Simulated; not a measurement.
# Stack of W2CO2 MXene under W2COF MXene, shifted by a third of the diagonal in a perpendicular field, part 2 of 4

Wanted: the out-of-plane response of the stack of W2CO2 MXene under W2COF MXene, shifted by a third of the diagonal. A positive field points along +c.

Plane-wave DFT, PBE-D4, built-in PAW.

So far. Step 2 (Relaxation): The lattice constant a goes from 3.125 to 3.118 Å.

## (3) Atoms held, field 0, start network

A sawtooth potential applies the field, turning back in the middle of the vacuum. With the dipole correction the typed value is the field outside the slab. The induced dipole is small, so the SCF threshold is tight.

The cell differs from the one that the last finished run ended in (c 54.985 → 30.016 Å).

Input file input.yaml:

```yaml
crystal:
  lattice:
    - [3.1178249887, 0.0, 0.0]
    - [-1.5589124943, 2.7001156448, 0.0]
    - [0.0, 0.0, 30.0161864025]
  atoms:
    - { symbol: O, position: [0.3333333333, 0.6666666667, 0.2998382233] }
    - { symbol: W, position: [0.6666666667, 0.3333333333, 0.3374074698] }
    - { symbol: C, position: [0.0, 0.0, 0.3739990537] }
    - { symbol: W, position: [0.3333333333, 0.6666666667, 0.4105025393] }
    - { symbol: O, position: [0.6666666667, 0.3333333333, 0.4482153121] }
    - { symbol: F, position: [0.6666666667, 0.3333333333, 0.5440221433] }
    - { symbol: W, position: [0.0, 0.0, 0.5933430777] }
    - { symbol: C, position: [0.3333333333, 0.6666666667, 0.623274691] }
    - { symbol: W, position: [0.6666666667, 0.3333333333, 0.663808345] }
    - { symbol: O, position: [0.0, 0.0, 0.7001617767] }
kpoints:
  mp_grid: { grid: [18, 18, 1] }
  band_path:
    path: [[0, 0, 0], [0.5, 0, 0], [0.33333333, 0.33333333, 0], [0, 0, 0]]
    npoints: 16
hamiltonian:
  xc: pbe
  dispersion: d4
scf:
  occupations: { method: fermi_dirac, width: 0.05 }
  convergence: { dr2_threshold: 1.0e-10 }
efield:
  axis: 3
  dipole_correction: true
  ramp_position: 0.97
  ramp_width: 0.06
  amplitude: 0
output:
  dos: { projected: true, e_range: [-6, 5] }
  bader: true
  write_potential: true
  write_density: true
  volumetric_format: npy
  elf: true
```

On the command line:

```sh
dft run input.yaml --threads 8 --pin off --max-ram 12288MiB --backend cpu --events-out ev --progress --plain --runs-dir out
```

Numbers of over 12 decimals in the logs are rounded to 6 here.

The log of the run:

```text
[...]
Crystal: 10 atoms, lattice volume = 252.691 Å³
Basis set: ecut = 420 eV, 4901 PW (Γ)
Bands: 55, of which v1, the nominal top of the filled ones, is band 45 counted from 1 (44 counted from 0)
Symmetry: 6 space group operations
[...]
k-points: 37 of 324 (time reversal used)
[...]
SCF iter   1: F=—  HF=-44553.089244 eV  |F-HF|=—  |Δ(HF+E_count)|=         —  Δρ=8.27e-3  dr2=1.66e0  ethr=1.77e-3  p=-0.006 e·Å  D=-3.94e-3 V/Å  ΔV_dip=0.12 eV  dr2_dipole=8.87e-1  V_vac-E_F(+/−)=6.10/5.98 eV  ⟨swp⟩=9.3  Hψ=10792  notcnv=0  defer=2
efield: sawtooth ramp at fractional position 0.9700 (set: `efield.ramp_position`, or a place that a band, a saddle search or an elastic batch's reference lends), width 0.0600; the density the first Hamiltonian is built on has a dipole p = -0.006 e·Å; the dipole correction subtracts the counter field D = -3.94e-3 V/Å, which shifts the + side's vacuum level by +0.12 eV against the − side's; the planar-averaged density in the ramp window peaks in size at 3.9e-6 e/Å³
[...]
SCF iter   2: F=—  HF=-44553.127059 eV  |F-HF|=—  |Δ(HF+E_count)|=   3.78e-2  Δρ=9.40e-3  dr2=1.88e0  ethr=1.77e-3  p=0.066 e·Å  D=4.71e-2 V/Å  ΔV_dip=-1.41 eV  dr2_dipole=6.22e-1  V_vac-E_F(+/−)=4.49/5.90 eV  ⟨swp⟩=2.6  Hψ=3154  notcnv=0  defer=63
[...]
SCF iter  11: F=-44553.035914 eV  HF=-44553.035914 eV  |F-HF|=2.18e-11  |Δ(HF+E_count)|=  3.86e-10  Δρ=1.35e-7  dr2=4.33e-11  ethr=1.00e-12  p=0.027 e·Å  D=1.95e-2 V/Å  ΔV_dip=-0.58 eV  dr2_dipole=1.37e-12  V_vac-E_F(+/−)=5.29/5.87 eV  ⟨swp⟩=11.9  Hψ=7231  notcnv=0
SCF 1 converged in 11 iterations: F = -44553.035914 eV  dr2 = 4.33e-11
[...]
NSCF: frozen V_eff on 49 k-points
efield: sawtooth ramp at fractional position 0.9700 (kept from the solve that this one continues, or follows in the run), width 0.0600; the density the first Hamiltonian is built on has a dipole p = 0.027 e·Å; the dipole correction subtracts the counter field D = 1.95e-2 V/Å, which shifts the + side's vacuum level by -0.58 eV against the − side's; the planar-averaged density in the ramp window peaks in size at 2.2e-6 e/Å³
[...]
SCF converged after 11 iterations
Free energy (F): -44553.035914 eV
[...]
Internal energy: -44553.012094 eV  (E = F + TS)
E sigma→0 (E₀):  -44553.024004 eV
Entropy (-TS):   -0.023821 eV (-2.382 meV/atom)
Fermi energy:    4.240137 eV
Dipole field:    D = 0.019462 V/Å  (p = 0.027178 e·Å, saw-weighted, corrected)
Work function:   Φ+ = 5.2875 eV   Φ− = 5.8717 eV
Levels:          The Fermi level and band energies are counted from a zero that moves with the ramp; work functions are not
[...]
--- Band table (eV; the first three rows and the last of 37) ---
  k-point 0: bands = [... 41 lower, 1.5184, 1.6564, 1.6564, 3.4116, 3.5057, 4.9989, 4.9989, 5.0120, ... 6 higher]
  k-point 1: bands = [... 41 lower, 1.5928, 1.9741, 2.0783, 3.3924, 3.5326, 4.9978, 5.0463, 5.0489, ... 6 higher]
  k-point 2: bands = [... 41 lower, 1.7993, 2.0917, 2.5527, 3.3268, 3.6902, 5.0461, 5.1618, 5.2032, ... 6 higher]
  k-point 36: bands = [... 41 lower, 2.7219, 3.1926, 3.5454, 3.6223, 3.6261, 5.1144, 6.1113, 6.1232, ... 6 higher]
--- Bader charges: 10 sites ---
  site symbol  charge [e]  shift [e]
     0      O     -1.1131     0.0007
     1      W      1.9776     0.0027
     2      C     -1.7288     0.0039
     3      W      1.9687     0.0027
     4      O     -1.1190     0.0007
     5      F     -0.7323     0.0005
     6      W      1.6059     0.0009
     7      C     -1.6447     0.0028
     8      W      1.8949     0.0030
     9      O     -1.1093     0.0006
  estimated error of the sums over rays = 7.8e-4 e
```

Wall time 53 s (8 threads of Intel Xeon Platinum 8259CL at 2.50GHz (Skylake/Cascade Lake), shared host); peak memory 1.4 GiB; 6.5 min of CPU time.

Reading the cycles: dr2 is the Hartree energy of the density residual (eV), the measure of convergence; HF is the Harris–Foulkes estimate of the energy, which meets the free energy F at convergence.

This step gave:

```yaml
energy_at_zero_smearing: -44553.0240 eV
work_function_upper_face: 5.288 eV
work_function_lower_face: 5.872 eV
dipole_along_the_normal: 0.02718 e·Å
step_between_the_vacuum_levels: -0.5842 eV
```

Running mean over a fixed 2.6 Å (it still follows the layers) of the planar mean; the ramp of the sawtooth is left out. Table of electron's electrostatic potential energy less the Fermi level by z:

```csv
z (Å),electron's electrostatic potential energy less the Fermi level (eV)
3.5,5.87
4.0,5.87
4.5,5.87
5.0,5.87
5.5,5.87
6.0,5.87
6.5,5.84
7.0,5.65
7.5,4.46
8.0,1.82
8.5,-1.91
9.0,-6.67
9.5,-10.8
10.0,-13.6
10.5,-15.0
11.0,-16.2
11.5,-16.1
12.0,-14.9
12.5,-13.4
13.0,-10.5
13.5,-6.31
14.0,-1.71
14.5,1.50
15.0,2.47
15.5,1.35
16.0,-1.21
16.5,-5.58
17.0,-10.1
17.5,-13.0
18.0,-14.4
18.5,-16.3
19.0,-16.9
19.5,-15.7
20.0,-13.8
20.5,-11.2
21.0,-7.51
21.5,-2.81
22.0,1.06
22.5,3.79
23.0,5.05
23.5,5.25
24.0,5.28
24.5,5.29
25.0,5.29
25.5,5.29
26.0,5.29
26.5,5.29
```

The density of states has structure finer than the step of the table below, so its rows give means over 0.2 eV, whole bins alone (the curve runs from -6 to 1.69 eV). Peaks (eV: height): -5.89: 11.0, -5.31: 16.9, -5.04: 10.0, -4.87: 11.9, -4.73: 15.6, -4.26: 10.2, 1.14: 14.4.

The density of states by energy, zero at the Fermi level; means over each step:

energy (eV), density of states (states/eV a cell) and a bar:
```
     -5.8        7.6 #################
     -5.6        6.1 ##############
     -5.4        7.8 ##################
     -5.2        8.5 ####################
     -5.0        7.4 #################
     -4.8       10.7 ##########################
     -4.6        4.7 ##########
     -4.4        4.8 ##########
     -4.2        6.1 #############
     -4.0        2.3 ###
     -3.8        1.6 ##
     -3.6        1.7 ##
     -3.4        3.8 #######
     -3.2        1.0 
     -3.0        2.1 ###
     -2.8        5.9 #############
     -2.6        3.7 #######
     -2.4        3.2 ######
     -2.2        4.2 ########
     -2.0        2.9 #####
     -1.8        2.4 ####
     -1.6        2.0 ###
     -1.4        2.1 ###
     -1.2        1.9 ##
     -1.0        3.1 ######
     -0.8        3.3 ######
     -0.6        3.5 ######
     -0.4        2.7 ####
     -0.2        2.7 ####
      0.0        2.9 #####
      0.2        2.9 #####
      0.4        4.3 #########
      0.6        3.6 #######
      0.8        4.3 #########
      1.0        4.1 ########
      1.2       12.4 ##############################
      1.4        6.5 ##############
```

Projected DOS per atom over height of the atomic layer and energy from the Fermi level. Layers: O W C W O F W C W O from below.

Ten even steps from '_' (0.00 states/eV) to '@' (3.35 states/eV), each cell a mean:
```
__==__==____==__**..
__::__::____@@__@@..
__--__--____..__..__
__::__::____::__..__
__..__..____::__..__
__..__..____..__..__
__..__..____::__..__
__..__..____::__..__
____________..______
____________..______
__..__..____..__..__
....__....__..__..__
..______..__::__::::
____________..__..::
::__..__::__________
..______..__________
::__..__::__________
--......--________..
++......==....::__++
==..__..++____....==
--..__..--____....++
::..__..::==..--::..
```
Columns: height of the atomic layer (Å) from 9 to 21.0 (not evenly spaced); rows upwards: energy from the Fermi level (eV) from -5.96 to 1.69.

The electronic bands at the labelled points (eV, zero at the Fermi level):

```csv
point,band 42,band 43,band 44,band 45,band 46,band 47,band 48,band 49
Γ,-2.72,-2.58,-2.58,-0.83,-0.73,0.76,0.76,0.77
halfway,-2.39,-1.49,-0.93,-0.75,0.28,1.06,1.11,1.27
M,-2.68,0.29,0.50,0.54,0.63,1.09,1.64,1.73
halfway,-1.84,-0.61,-0.07,0.09,0.19,1.22,1.73,1.75
K,-1.52,-1.05,-0.69,-0.62,-0.61,0.87,1.87,1.88
halfway,-2.23,-1.87,-1.16,-0.15,0.80,1.19,1.27,1.33
Γ,-2.72,-2.58,-2.58,-0.83,-0.73,0.76,0.76,0.77
```

Valence density in the ca plane at fractional y = 0.333, with atoms of W and O and F within 0.2 Å of it. It is the smooth field of the valence electrons, not physical close to the nuclei.

Ten steps, logarithmic in the rise over the least value, from '0' (0 e/Å³) to '9' (12 e/Å³), each cell a mean:
```
00000000000000001124665333233443200024432233
00000000000000000136887532225776310147864222
00000000000000000147877532235887410259984212
00000000000000000136787432224676310147863222
00000000000000001224554333333443100023432233
00000000000000001233333333443221000001112344
00000000000000002333223344443210000000012454
00000000000000001233333333443221000001122344
```
Columns run along c (16.0 Å, from fractional 0.09 to 0.62 of the cell), rows up along a (3.1 Å). Atoms in or near the plane, at fractional coordinates: W at (0.34, 0.67), O at (0.45, 0.67), F at (0.54, 0.67).

Electrostatic potential energy in the ca plane at fractional y = 0.333, with atoms of W and O and F within 0.2 Å of it. With pseudopotentials it is smooth inside the atoms' cores, unlike the true potential.

Ten even steps from '0' (-54 eV) to '9' (10 eV), each cell a mean:
```
34788888879999998888888875335799999999999999
01588887325999973258888861001689999999999999
00478996103899962138998850000589999999999999
01588887436999984368888862002689999999999999
35788778889999999888878886446899999999999999
78887667899999999987667788888899999999999999
88887556899999999987556788888999999999999999
78887667899999999987667888778899999999999999
```
Columns run along c (16.0 Å, from fractional 0.34 to 0.87 of the cell; values clipped at the 3rd and 97th percentile), rows up along a (3.1 Å). Atoms in or near the plane, at fractional coordinates: O at (0.45, 0.67), F at (0.54, 0.67), W at (0.66, 0.67).

ELF in the ca plane at fractional y = 0.333, with atoms of W and O and F within 0.2 Å of it. It is the smooth field of the valence electrons, not physical close to the nuclei.

Values, 5 rows by 16 columns, each cell a mean:
```
0.00 0.00 0.00 0.00 0.00 0.05 0.19 0.54 0.36 0.24 0.53 0.72 0.12 0.66 0.47 0.20
0.00 0.00 0.00 0.00 0.00 0.02 0.23 0.44 0.45 0.19 0.61 0.74 0.21 0.73 0.60 0.18
0.00 0.00 0.00 0.00 0.00 0.06 0.20 0.53 0.37 0.23 0.53 0.72 0.12 0.66 0.47 0.20
0.00 0.00 0.00 0.00 0.01 0.22 0.48 0.23 0.49 0.30 0.22 0.19 0.02 0.14 0.14 0.31
0.00 0.00 0.00 0.00 0.01 0.22 0.49 0.22 0.50 0.30 0.20 0.17 0.02 0.12 0.13 0.32
```
Columns run along c (16.0 Å, from fractional 0.09 to 0.62 of the cell), rows up along a (3.1 Å). Atoms in or near the plane, at fractional coordinates: W at (0.34, 0.67), O at (0.45, 0.67), F at (0.54, 0.67).

The work function of the upper face is 5.29 eV.

## (4) Atoms held, field 0.03 V/Å

input.yaml, as its differences from that of step 3:

```diff
@@ -32,6 +32,4 @@
   ramp_width: 0.06
-  amplitude: 0
+  amplitude: 0.03
 output:
-  dos: { projected: true, e_range: [-6, 5] }
-  bader: true
   write_potential: true
@@ -39,2 +37 @@
   volumetric_format: npy
-  elf: true
```

The log of the run:

```text
[...]
Crystal: 10 atoms, lattice volume = 252.691 Å³
Basis set: ecut = 420 eV, 4901 PW (Γ)
Bands: 55, of which v1, the nominal top of the filled ones, is band 45 counted from 1 (44 counted from 0)
Symmetry: 6 space group operations
[...]
k-points: 37 of 324 (time reversal used)
[...]
k-point 0: bands = [... 41 lower, 1.5194, 1.6555, 1.6555, 3.4135, 3.5043, 4.9979, 4.9979, 5.0131, ... 6 higher]
  k-point 1: bands = [... 41 lower, 1.5937, 1.9727, 2.0769, 3.3942, 3.5311, 4.9986, 5.0453, 5.0478, ... 6 higher]
  k-point 2: bands = [... 41 lower, 1.8002, 2.0900, 2.5513, 3.3285, 3.6888, 5.0468, 5.1606, 5.2022, ... 6 higher]
  k-point 36: bands = [... 41 lower, 2.7229, 3.1938, 3.5442, 3.6211, 3.6249, 5.1157, 6.1103, 6.1217, ... 6 higher]
[key lines of the parts left out:]
SCF converged after 13 iterations
Free energy (F): -44553.037000 eV
Fermi energy:    4.239889 eV
Dipole field:    D = 0.032382 V/Å  (p = 0.045220 e·Å, saw-weighted, corrected)
```

The job ended after 25 s (8 threads; peak memory 1.2 GiB).

The dipole is 0.0452 e·Å, 0.0180 e·Å from its value without field.

## (5) Atoms held, field -0.03 V/Å

input.yaml, as its differences from that of step 4:

```diff
@@ -32,3 +32,3 @@
   ramp_width: 0.06
-  amplitude: 0.03
+  amplitude: -0.03
 output:
```

The log of the run:

```text
[...]
Crystal: 10 atoms, lattice volume = 252.691 Å³
Basis set: ecut = 420 eV, 4901 PW (Γ)
Bands: 55, of which v1, the nominal top of the filled ones, is band 45 counted from 1 (44 counted from 0)
Symmetry: 6 space group operations
[...]
k-points: 37 of 324 (time reversal used)
[...]
k-point 0: bands = [... 41 lower, 1.5175, 1.6573, 1.6573, 3.4097, 3.5072, 4.9999, 4.9999, 5.0108, ... 6 higher]
  k-point 1: bands = [... 41 lower, 1.5919, 1.9754, 2.0796, 3.3904, 3.5341, 4.9970, 5.0473, 5.0499, ... 6 higher]
  k-point 2: bands = [... 41 lower, 1.7985, 2.0933, 2.5540, 3.3250, 3.6916, 5.0453, 5.1630, 5.2041, ... 6 higher]
  k-point 36: bands = [... 41 lower, 2.7209, 3.1914, 3.5466, 3.6235, 3.6273, 5.1130, 6.1123, 6.1247, ... 6 higher]
[key lines of the parts left out:]
SCF converged after 13 iterations
Free energy (F): -44553.035370 eV
Fermi energy:    4.240349 eV
Dipole field:    D = 0.006538 V/Å  (p = 0.009129 e·Å, saw-weighted, corrected)
```

Elapsed: 24 s, on 8 threads; peak memory 1.2 GiB.

The dipole is 0.00913 e·Å, -0.0180 e·Å from its value without field.

## (6) Single point, field 0.15 V/Å

input.yaml, as its differences from that of step 5:

```diff
@@ -30,5 +30,5 @@
   dipole_correction: true
-  ramp_position: 0.97
-  ramp_width: 0.06
-  amplitude: -0.03
+  ramp_position: 0.9454
+  ramp_width: 0.1093
+  amplitude: 0.15
 output:
```

The log of the run:

```text
[...]
Crystal: 10 atoms, lattice volume = 252.691 Å³
Basis set: ecut = 420 eV, 4901 PW (Γ)
Bands: 55, of which v1, the nominal top of the filled ones, is band 45 counted from 1 (44 counted from 0)
Symmetry: 6 space group operations
[...]
k-points: 37 of 324 (time reversal used)
[...]
k-point 0: bands = [... 41 lower, 1.5226, 1.6516, 1.6516, 3.4205, 3.4981, 4.9935, 4.9935, 5.0172, ... 6 higher]
  k-point 1: bands = [... 41 lower, 1.5968, 1.9667, 2.0712, 3.4014, 3.5248, 5.0012, 5.0409, 5.0431, ... 6 higher]
  k-point 2: bands = [... 41 lower, 1.8031, 2.0828, 2.5456, 3.3349, 3.6826, 5.0492, 5.1554, 5.1978, ... 6 higher]
  k-point 36: bands = [... 41 lower, 2.7266, 3.1981, 3.5388, 3.6157, 3.6195, 5.1205, 6.1060, 6.1154, ... 6 higher]
[key lines of the parts left out:]
SCF converged after 13 iterations
Free energy (F): -44553.046758 eV
Fermi energy:    4.238473 eV
Dipole field:    D = 0.084074 V/Å  (p = 0.117406 e·Å, saw-weighted, corrected)
```

It took 26 s on 8 threads; peak memory 1.2 GiB.

The dipole is 0.117 e·Å, 0.0902 e·Å from its value without field.

## (7) Single point, field 0.25 V/Å

input.yaml, as its differences from that of step 6:

```diff
@@ -32,3 +32,3 @@
   ramp_width: 0.1093
-  amplitude: 0.15
+  amplitude: 0.25
 output:
```

The log of the run:

```text
[...]
Crystal: 10 atoms, lattice volume = 252.691 Å³
Basis set: ecut = 420 eV, 4901 PW (Γ)
Bands: 55, of which v1, the nominal top of the filled ones, is band 45 counted from 1 (44 counted from 0)
Symmetry: 6 space group operations
[...]
k-points: 37 of 324 (time reversal used)
[...]
k-point 0: bands = [... 41 lower, 1.5250, 1.6479, 1.6479, 3.4258, 3.4926, 4.9894, 4.9894, 5.0202, ... 6 higher]
  k-point 1: bands = [... 41 lower, 1.5991, 1.9614, 2.0661, 3.4069, 3.5192, 5.0030, 5.0369, 5.0389, ... 6 higher]
  k-point 2: bands = [... 41 lower, 1.8051, 2.0765, 2.5404, 3.3398, 3.6770, 5.0508, 5.1506, 5.1938, ... 6 higher]
  k-point 36: bands = [... 41 lower, 2.7293, 3.2014, 3.5340, 3.6108, 3.6146, 5.1242, 6.1019, 6.1097, ... 6 higher]
[key lines of the parts left out:]
SCF converged after 13 iterations
Free energy (F): -44553.061506 eV
Fermi energy:    4.236881 eV
Dipole field:    D = 0.127152 V/Å  (p = 0.177563 e·Å, saw-weighted, corrected)
```

Elapsed: 25 s, on 8 threads; peak memory 1.2 GiB; 3 min of CPU time.

The dipole is 0.178 e·Å, 0.150 e·Å from its value without field.

## (8) Single point, field -0.25 V/Å

input.yaml, as its differences from that of step 7:

```diff
@@ -32,4 +32,6 @@
   ramp_width: 0.1093
-  amplitude: 0.25
+  amplitude: -0.25
 output:
+  dos: { projected: true, e_range: [-6, 5] }
+  bader: true
   write_potential: true
@@ -37 +39,2 @@
   volumetric_format: npy
+  elf: true
```

The log of the run:

```text
[...]
Crystal: 10 atoms, lattice volume = 252.691 Å³
Basis set: ecut = 420 eV, 4901 PW (Γ)
Bands: 55, of which v1, the nominal top of the filled ones, is band 45 counted from 1 (44 counted from 0)
Symmetry: 6 space group operations
[...]
k-points: 37 of 324 (time reversal used)
[...]
--- Bader charges: 10 sites ---
  site symbol  charge [e]  shift [e]
     0      O     -1.1052     0.0007
     1      W      1.9818     0.0027
     2      C     -1.7289     0.0039
     3      W      1.9683     0.0027
     4      O     -1.1192     0.0007
     5      F     -0.7321     0.0005
     6      W      1.6064     0.0009
     7      C     -1.6443     0.0028
     8      W      1.8899     0.0030
     9      O     -1.1167     0.0006
  estimated error of the sums over rays = 7.6e-4 e
[key lines of the parts left out:]
SCF converged after 14 iterations
Free energy (F): -44553.047917 eV
Fermi energy:    4.241144 eV
Dipole field:    D = -0.088219 V/Å  (p = -0.123194 e·Å, saw-weighted, corrected)
```

Wall time 59 s (8 threads); peak memory 1.3 GiB.

The dipole is -0.123 e·Å, -0.150 e·Å from its value without field.

(Part 2 of 4 ends here.)

[Logs are printed without paths, hosts, clocks, repeated set-up lines and the standing remarks that a program may print on its own settings, such as how far it seeks lower states.]

[Hosts, paths, dates, database ids (printed as entryN), source tags and the programs' standing remarks are cut or masked in the printed files.]

[Maps of the electrostatic potential energy from the program leave out the sawtooth potential of an applied field or a dipole correction, so their vacuum need not be flat; planar profiles and work functions include it.]

[The density of states shown here was stored with 400 of the rows of the run's finer table, so its peaks can read low, often by over a quarter, or be missed, and its means over a window can be off by a tenth or more.]
